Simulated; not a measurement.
```cif
data_pb
_symmetry_space_group_name_H-M 'P 1'
_symmetry_Int_Tables_number 1
_cell_length_a 3.5007
_cell_length_b 3.5007
_cell_length_c 63.3072
_cell_angle_alpha 90.000
_cell_angle_beta 90.000
_cell_angle_gamma 90.000
_cell_volume 775.84
loop_
_atom_site_label
_atom_site_type_symbol
_atom_site_fract_x
_atom_site_fract_y
_atom_site_fract_z
_atom_site_occupancy
Pb1 Pb 0.00000 0.00000 0.11057 1
Pb2 Pb 0.50000 0.50000 0.14967 1
Pb3 Pb 0.00000 0.00000 0.18877 1
Pb4 Pb 0.50000 0.50000 0.22788 1
Pb5 Pb 0.00000 0.00000 0.26698 1
Pb6 Pb 0.50000 0.50000 0.30608 1
Pb7 Pb 0.00000 0.00000 0.34518 1
Pb8 Pb 0.50000 0.50000 0.38428 1
Pb9 Pb 0.00000 0.00000 0.42338 1
Pb10 Pb 0.50000 0.50000 0.46248 1
Pb11 Pb 0.50000 0.50000 0.53752 1
Pb12 Pb 0.00000 0.00000 0.57662 1
Pb13 Pb 0.50000 0.50000 0.61572 1
Pb14 Pb 0.00000 0.00000 0.65482 1
Pb15 Pb 0.50000 0.50000 0.69392 1
Pb16 Pb 0.00000 0.00000 0.73302 1
Pb17 Pb 0.50000 0.50000 0.77212 1
Pb18 Pb 0.00000 0.00000 0.81123 1
Pb19 Pb 0.50000 0.50000 0.85033 1
Pb20 Pb 0.00000 0.00000 0.88943 1
_calc_subject 'Current across vacuum gaps: Pb(100) / 4.75 Å vacuum / Pb(100) and others'
_calc_method 'plane-wave DFT, LDA, PAW files; density and current solved under bias between two reservoirs (Landauer), atoms on ideal sites; PAW set soft_1'
_calc_program 'unnamed code'
_calc_settings_of_one_run 'cutoff 420 eV, 6×6×1 k-mesh, Fermi-Dirac occupations, smearing width 0.1 eV, left face Pb(100), right face Pb(100), gap 4.75 A, plane to plane, PAW set soft 1'
_calc_cost '3 runs, 26 min in all on 4 threads of Arm Neoverse V1, shared host (the runs of this entry)'
_calc_notes 'The program’s warnings: xc potential rough in thin density. Spin-orbit coupling is left out, which matters for Pb.'
_calc_i_v_at_0p6_v_gap_3p25_a '0.9986 G0 per cell'
_calc_i_v_at_0p6_v_gap_4p75_a '0.2557 G0 per cell'
_calc_i_v_at_0p6_v_gap_6p5_a '0.01402 G0 per cell'
_calc_decay_constant_beta_over_all_gaps '1.32 Å⁻¹'
_calc_decay_constant_beta_between_the_two_widest_gaps '1.66 Å⁻¹'
_calc_apparent_barrier_2beta_2_8m_from_the_widest_gaps '2.62 eV'
```

[Logs are printed without paths, hosts, clocks, repeated set-up lines and the standing remarks that a program may print on its own settings, such as how far it seeks lower states.]

[Hosts, paths, dates, database ids (printed as entryN), source tags and the programs' standing remarks are cut or masked in the printed files.]
